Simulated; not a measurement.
# Bi2Te2S quintuple layer monolayer in a perpendicular field

Wanted: the out-of-plane response of the Bi2Te2S quintuple layer monolayer. A positive field points along +c.

Method: plane-wave DFT, PBE-D3(BJ), built-in PAW (set soft_1); PAW set soft_1.

Report form: the programs' logs are mostly left out.

**1. The starting structure**

The cell holds 5 atoms: 2 Te, 2 Bi and 1 S. Its edges and angles: a = 4.250 Å, b = 4.250 Å, c = 45.400 Å, α = 90.0°, β = 90.0°, γ = 120.0°. Vacuum lies along c.

**2. Relaxing the slab**

The starting cell is a guess, so the in-plane lattice and the atoms are relaxed first, with the slab cut off from its images along the normal.

The input, input.yaml:

```yaml
crystal:
  lattice:
    - [4.25, 0.0, 0.0]
    - [-2.125, 3.6806079661, 0.0]
    - [0.0, 0.0, 45.4000000022]
  atoms:
    - { symbol: Te, position: [0.3333333333, 0.6666666667, 0.4207048458] }
    - { symbol: Bi, position: [0.6666666667, 0.3333333333, 0.4570484581] }
    - { symbol: S, position: [0.0, 0.0, 0.5] }
    - { symbol: Bi, position: [0.3333333333, 0.6666666667, 0.5429515419] }
    - { symbol: Te, position: [0.6666666667, 0.3333333333, 0.5792951542] }
  periodic: [true, true, false]
kpoints:
  mp_grid: { grid: [12, 12, 1] }
hamiltonian:
  xc: pbe
  dispersion: d3bj
  pseudopotentials: { kind: paw, paw: { folder: soft_1 } }
scf:
  occupations: { method: fermi_dirac, width: 0.05 }
  convergence: { dr2_threshold: 1.0e-09 }
relax:
  f_tol: 0.004
  max_steps: 90
  cell: {}
output:
  write_potential: true
  write_density: true
  volumetric_format: npy
```

Run with:

```console
$ dft run input.yaml --threads 2 --pin off --max-ram 3072MiB --backend cpu --events-out ev --progress --plain --runs-dir out
```

Elapsed: 2.2 min, on 2 threads of Arm Neoverse V1, shared host; peak memory 1.1 GiB.

The steps of the relaxation:

| step | energy less that of the first step (eV) | largest force component (eV/Å) | volume (Å³) |
| --- | --- | --- | --- |
| 1 | 0.0000 | 1.7227 | 710.17 |
| 2 | -0.2191 | 0.7680 | 707.64 |
| 3 | -0.3103 | 0.0664 | 713.36 |
| 4 | -0.3154 | 0.0166 | 706.81 |
| 5 | -0.3162 | 0.0056 | 703.37 |
| 6 | -0.3162 | 0.0004 | 702.86 |
| 7* | -0.3160 | 0.0004 | 702.86 |

Relaxation steps marked * repeat the geometry before them on a plane-wave basis chosen anew for their cell, so energy and pressure can jump there.

Forces are held to the 12 operations that the run works with; a distortion that breaks them can't arise in this run.

| cell as run | before | after | change |
| --- | --- | --- | --- |
| a (Å) | 4.250 | 4.228 | -0.5 % |
| b (Å) | 4.250 | 4.228 | -0.5 % |

The atoms that moved most (Å, along periodic axes as changes of fractional coordinates times the final cell, across vacuum about the mean position):

| atom | dx | dy | dz | length |
| --- | --- | --- | --- | --- |
| Bi4 | 0.000 | 0.000 | -0.217 | 0.217 |
| Bi2 | 0.000 | 0.000 | 0.217 | 0.217 |
| Te5 | 0.000 | 0.000 | -0.068 | 0.068 |
| Te1 | 0.000 | 0.000 | 0.068 | 0.068 |

The relaxed structure:

```cif
data_structure
_symmetry_space_group_name_H-M 'P 1'
_symmetry_Int_Tables_number 1
_cell_length_a 4.2281
_cell_length_b 4.2281
_cell_length_c 45.4000
_cell_angle_alpha 90.000
_cell_angle_beta 90.000
_cell_angle_gamma 120.000
_cell_volume 702.86
loop_
_atom_site_label
_atom_site_type_symbol
_atom_site_fract_x
_atom_site_fract_y
_atom_site_fract_z
_atom_site_occupancy
Te1 Te 0.33333 0.66667 0.42221 1
Bi2 Bi 0.66667 0.33333 0.46182 1
S3 S 0.00000 0.00000 0.50000 1
Bi4 Bi 0.33333 0.66667 0.53818 1
Te5 Te 0.66667 0.33333 0.57779 1
```

The lattice constant a goes from 4.250 to 4.228 Å.

**3. Single point, field 0**

A sawtooth potential applies the field, turning back in the middle of the vacuum. With the dipole correction the typed value is the field outside the slab. The induced dipole is small, so the SCF threshold is tight.

The cell differs from the one that the last finished run ended in (c 45.400 → 25.063 Å).

The input, input.yaml:

```yaml
crystal:
  lattice:
    - [4.2280681749, 0.0, 0.0]
    - [-2.1140340875, 3.6616144484, 0.0]
    - [0.0, 0.0, 25.0631531659]
  atoms:
    - { symbol: Te, position: [0.3333333333, 0.6666666667, 0.3590928859] }
    - { symbol: Bi, position: [0.6666666667, 0.3333333333, 0.4308415794] }
    - { symbol: S, position: [0.0, 0.0, 0.5] }
    - { symbol: Bi, position: [0.3333333333, 0.6666666667, 0.5691584206] }
    - { symbol: Te, position: [0.6666666667, 0.3333333333, 0.6409071141] }
kpoints:
  mp_grid: { grid: [12, 12, 1] }
  band_path:
    path: [[0, 0, 0], [0.5, 0, 0], [0.33333333, 0.33333333, 0], [0, 0, 0]]
    npoints: 16
hamiltonian:
  xc: pbe
  dispersion: d3bj
  pseudopotentials: { kind: paw, paw: { folder: soft_1 } }
scf:
  occupations: { method: fermi_dirac, width: 0.02585 }
  convergence: { dr2_threshold: 1.0e-10 }
efield:
  axis: 3
  dipole_correction: true
  ramp_position: 0.97
  ramp_width: 0.06
  amplitude: 0
output:
  dos: { projected: true, e_range: [-6, 5] }
  write_potential: true
  write_density: true
  volumetric_format: npy
  elf: true
```

The job ended after 40 s (2 threads; peak memory 0.83 GiB; 79 s of CPU time).

This step gave:

* gap on the k-mesh: 0.9902 eV
* dipole along the normal: -4.01e-7 e·Å
* gap along the path: 0.9861 eV
* smallest direct gap along the path: 1.242 eV
* ionisation energy, upper face: 5.395 eV
* electron affinity, upper face: 4.409 eV
* gap, the smaller of path and mesh: 0.9861 eV

Running mean over a fixed 2.6 Å (it still follows the layers) of the planar mean; the ramp of the sawtooth is left out. The electron's electrostatic potential energy less the Fermi level by z:

| z (Å) | electron's electrostatic potential energy less the Fermi level (eV) |
| --- | --- |
| 4 | 4.88 |
| 5 | 4.87 |
| 6 | 4.82 |
| 7 | 3.92 |
| 8 | 0.859 |
| 9 | -2.58 |
| 10 | -5.64 |
| 11 | -5.28 |
| 12 | -4.17 |
| 13 | -4.00 |
| 14 | -5.27 |
| 15 | -5.68 |
| 16 | -2.84 |
| 17 | 0.641 |
| 18 | 3.76 |
| 19 | 4.81 |
| 20 | 4.87 |
| 21 | 4.88 |

The density of states has structure finer than the step of the table below, so its rows give means over 0.25 eV, whole bins alone (the curve runs from -6 to 2.46 eV). Peaks (eV: height): -3.380: 10.1, -1.620: 10.6, -1.420: 13.1, -1.340: 10.8, -0.980: 9.01, -0.900: 8.71, -0.820: 13.4.

Density of states against energy, zero at the Fermi level of the run, which the smearing sets inside the gap; means over each step:

energy (eV), density of states (states/eV a cell) and a bar:
```
    -5.50        0.0 
    -5.25        0.7 ###
    -5.00        1.8 ########
    -4.75        2.0 #########
    -4.50        1.4 ######
    -4.25        2.0 #########
    -4.00        2.7 ############
    -3.75        3.9 #################
    -3.50        4.8 #####################
    -3.25        4.7 ####################
    -3.00        3.7 ################
    -2.75        4.1 ##################
    -2.50        5.3 #######################
    -2.25        4.1 ##################
    -2.00        2.9 ############
    -1.75        4.4 ###################
    -1.50        6.0 ##########################
    -1.25        6.9 ##############################
    -1.00        5.3 #######################
    -0.75        5.0 #####################
    -0.50        0.7 ###
    -0.25        0.0 
     0.00        0.0 
     0.25        0.0 
     0.50        0.0 
     0.75        0.1 #
     1.00        0.8 ####
     1.25        2.4 ##########
     1.50        4.0 #################
     1.75        4.7 #####################
     2.00        4.1 ##################
     2.25        4.5 ###################
```

Projected DOS per atom over height of the atomic layer and energy from the Fermi level. Layers: Te Bi S Bi Te from below.

Ten even steps from '_' (0.00 states/eV) to '@' (1.80 states/eV), each cell a mean:
```
==##__##==
==**__**==
==**..**==
..::__::..
__________
__________
__________
__________
%%..##..%%
@@::%%::@@
@@..%%..@@
++::..::++
##==--==##
++--++--++
----**----
====##====
..--**--..
..::==::..
..::--::..
..::--::..
__________
__________
```
Columns: height of the atomic layer (Å) from 9 to 16.1; rows upwards: energy from the Fermi level (eV) from -5.96 to 2.41.

Electronic bands along the path, in eV, zero at the Fermi level of the run, which the smearing sets inside the gap:

| point | band 31 | band 32 | band 33 | band 34 | band 35 | band 36 | band 37 | band 38 |
| --- | --- | --- | --- | --- | --- | --- | --- | --- |
| Γ | -1.05 | -0.93 | -0.77 | -0.77 | 0.47 | 1.33 | 1.33 | 2.09 |
| halfway | -1.70 | -1.62 | -1.02 | -0.64 | 1.00 | 1.97 | 2.47 | 2.58 |
| M | -2.21 | -1.60 | -1.24 | -1.24 | 1.26 | 2.07 | 2.09 | 2.87 |
| halfway | -2.48 | -1.60 | -1.43 | -0.87 | 1.81 | 1.87 | 2.37 | 3.13 |
| K | -2.68 | -1.91 | -1.02 | -1.02 | 1.47 | 2.63 | 2.63 | 3.20 |
| halfway | -1.88 | -1.44 | -0.88 | -0.84 | 1.64 | 1.75 | 2.21 | 2.77 |
| Γ | -1.05 | -0.93 | -0.77 | -0.77 | 0.47 | 1.33 | 1.33 | 2.09 |

Electrostatic potential energy in the ca plane at fractional y = 0.333, with atoms of Bi and Te within 0.2 Å of it. With pseudopotentials it is smooth inside the atoms' cores, unlike the true potential.

Values in eV, 6 rows by 16 columns, each cell a mean:
```
  6   6   6   5   5   3  -7 -19  -1   4   2  -1 -17  -4   5   5
  6   6   6   5   5   3 -23 -36 -12   4   4 -10  -9 -17   4   5
  6   6   6   5   5   3 -20 -36  -9   4   4  -8 -17 -16   4   5
  6   6   6   5   4   2  -2 -10   1   3   1   0  -8   0   5   5
  6   6   6   5   3  -2   2   3   3   2  -3  -1   3   5   5   6
  6   6   6   5   3  -1   1   2   3   2  -2   0   3   4   5   6
```
Columns run along c (16.0 Å, from fractional 0.15 to 0.78 of the cell; values clipped at the 3rd and 97th percentile), rows up along a (4.2 Å). Atoms in or near the plane, at fractional coordinates: Bi at (0.43, 0.67), Te at (0.64, 0.67).

Valence density in the ca plane at fractional y = 0.333, with atoms of Bi and Te within 0.2 Å of it. It is the smooth field of the valence electrons, not physical close to the nuclei.

Values in units of 1e0 e/Å³, 6 rows by 16 columns, each cell a mean:
```
0.0 0.0 0.0 0.0 0.0 0.0 0.0 0.1 0.6 0.9 0.1 0.1 0.1 0.3 0.9 0.2
0.0 0.0 0.0 0.0 0.0 0.0 0.0 0.1 2.7 4.6 0.3 0.0 0.1 1.1 9.2 0.7
0.0 0.0 0.0 0.0 0.0 0.0 0.0 0.1 2.1 3.6 0.2 0.0 0.1 0.9 6.2 0.6
0.0 0.0 0.0 0.0 0.0 0.0 0.1 0.2 0.3 0.4 0.1 0.1 0.1 0.2 0.4 0.1
0.0 0.0 0.0 0.0 0.0 0.0 0.1 0.3 0.1 0.1 0.2 0.2 0.2 0.1 0.1 0.0
0.0 0.0 0.0 0.0 0.0 0.0 0.1 0.2 0.1 0.1 0.2 0.2 0.2 0.2 0.1 0.0
```
Columns run along c (16.0 Å, from fractional 0.08 to 0.71 of the cell), rows up along a (4.2 Å). Atoms in or near the plane, at fractional coordinates: Bi at (0.43, 0.67), Te at (0.64, 0.67).

ELF in the ca plane at fractional y = 0.333, with atoms of Bi and Te within 0.2 Å of it. It is the smooth field of the valence electrons, not physical close to the nuclei.

Ten even steps from '0' (0.00) to '9' (0.79), each cell a mean:
```
00000000001245665444443233211235777789853100
00000000000012233444455311000247654579985210
00000000000000112442135420000256520148996310
00000000000000012432225530000256410037997410
00000000000000112442235420000257521158996310
00000000000112333445554311101247755579975210
00000000001346665444442233211235777888752100
00000000013578877642212466422333456654210000
00000000024788877642113687533443221110000000
00000000024788877642113687533433222110000000
00000000013578877643222466422333466665310000
```
Columns run along c (16.0 Å, from fractional 0.15 to 0.78 of the cell), rows up along a (4.2 Å). Atoms in or near the plane, at fractional coordinates: Bi at (0.43, 0.67), Te at (0.64, 0.67).

The gap is 0.99 eV, with the valence edge 5.39 eV and the conduction edge 4.41 eV under the upper vacuum level. Spin-orbit coupling, left out in this run, matters for the bands of elements this heavy.

**4. Atoms held, field 0.1 V/Å**

Edit input.yaml of step 3 so:

```diff
@@ -26,7 +26,6 @@
   dipole_correction: true
-  ramp_position: 0.97
-  ramp_width: 0.06
-  amplitude: 0
+  ramp_position: 0.9633
+  ramp_width: 0.0734
+  amplitude: 0.1
 output:
-  dos: { projected: true, e_range: [-6, 5] }
   write_potential: true
@@ -34,2 +33 @@
   volumetric_format: npy
-  elf: true
```

Elapsed: 40 s, on 2 threads; peak memory 0.72 GiB.

The dipole is 0.0806 e·Å, and the gap 0.986 eV.

**5. Single point, field -0.1 V/Å**

Edit input.yaml of step 4 so:

```diff
@@ -28,3 +28,3 @@
   ramp_width: 0.0734
-  amplitude: 0.1
+  amplitude: -0.1
 output:
```

It took 41 s on 2 threads; peak memory 0.72 GiB.

The dipole is -0.0806 e·Å, and the gap 0.986 eV.

**6. Response, atoms held**

This step: plane-wave DFT, PBE-D3(BJ), built-in PAW (set soft_1); response to a field along the normal, atoms held; PAW set soft_1.

The dipoles give the slope, and the difference of two potentials shows where the field is screened.

Numbers from this step:

```
equivalent conductor thickness p/(ε₀AE) : 9.415 Å
distance between the outer atoms        : 7.063 Å
```

The dipole of the cell by applied field:

| applied field (V/Å) | dipole of the cell (e·Å) |
| --- | --- |
| -0.1000 | -0.0806 |
| 0.0000 | -4.0e-7 |
| 0.1000 | 0.0806 |

Local field over the applied field, running mean. From the potentials at -0.1 and 0.1 V/Å; running mean over 2.5 Å. Table of local field over applied field by z:

| z (Å) | local field over applied field |
| --- | --- |
| 5 | 0.993 |
| 6 | 0.949 |
| 7 | 0.755 |
| 8 | 0.413 |
| 9 | 0.109 |
| 10 | 0.0158 |
| 11 | 0.0318 |
| 12 | 0.0551 |
| 13 | 0.0555 |
| 14 | 0.0337 |
| 15 | 0.0152 |
| 16 | 0.0953 |
| 17 | 0.391 |
| 18 | 0.736 |
| 19 | 0.943 |
| 20 | 0.992 |
| 21 | 0.999 |

Electrons, planar mean, per unit field. The induced electron density by z:

| z (Å) | induced electron density (e/Å³ per V/Å) |
| --- | --- |
| 5 | 3.1e-5 |
| 6 | 2.5e-4 |
| 7 | 0.00149 |
| 8 | 0.00316 |
| 9 | 9.6e-4 |
| 10 | -9.5e-5 |
| 11 | -2.4e-4 |
| 12 | 7.4e-5 |
| 13 | -7.1e-5 |
| 14 | 1.8e-4 |
| 15 | 1.9e-4 |
| 16 | -8.4e-4 |
| 17 | -0.00303 |
| 18 | -0.00164 |
| 19 | -2.8e-4 |
| 20 | -3.6e-5 |
| 21 | -3.8e-6 |

The smaller of the gaps on the path and on the k-mesh, counted as 0 under 0.03 eV. The gap stays at 0.986 eV for applied field from -0.1 to 0.1 V/Å.

By hand: between -0.1 and 0.1 V/Å the dipole changes by 0.1611 e·Å, a slope of 0.8055 e·Å²/V. A perfect conductor of thickness t has p = ε₀AEt, so t = 180.95 × 0.8055 / 15.482 = 9.42 Å (e/ε₀ = 180.95 V·Å, A in Å²).

The induced dipole is that of a conductor 9.42 Å thick.

**7. Summary of results**

| Property | Result |
| --- | --- |
| gap without field | 0.986 eV |
| ionisation energy, upper face | 5.39 eV |
| electron affinity, upper face | 4.41 eV |
| equivalent conductor thickness, atoms held | 9.42 Å |

What this shows: The induced dipole equals that of a perfect conductor 9.42 Å thick, while the outer atoms lie 7.06 Å apart; an out-of-plane ε follows only once a thickness t is chosen, by 1 − 1/ε = 9.42 Å / t. The gap stays within 0.01 eV of 0.99 eV over the fields run, up to 0.1 V/Å in size. Semilocal functionals give gaps that are too small, and excitons are not included. Spin-orbit coupling is left out, which matters for the bands of elements this heavy.

[Logs are printed without paths, hosts, clocks, repeated set-up lines and the standing remarks that a program may print on its own settings, such as how far it seeks lower states.]

[Hosts, paths, dates, database ids (printed as entryN), source tags and the programs' standing remarks are cut or masked in the printed files.]

[Maps of the electrostatic potential energy from the program leave out the sawtooth potential of an applied field or a dipole correction, so their vacuum need not be flat; planar profiles and work functions include it.]

[The density of states shown here was stored with 400 of the rows of the run's finer table, so its peaks can read low, often by over a quarter, or be missed, and its means over a window can be off by a tenth or more.]
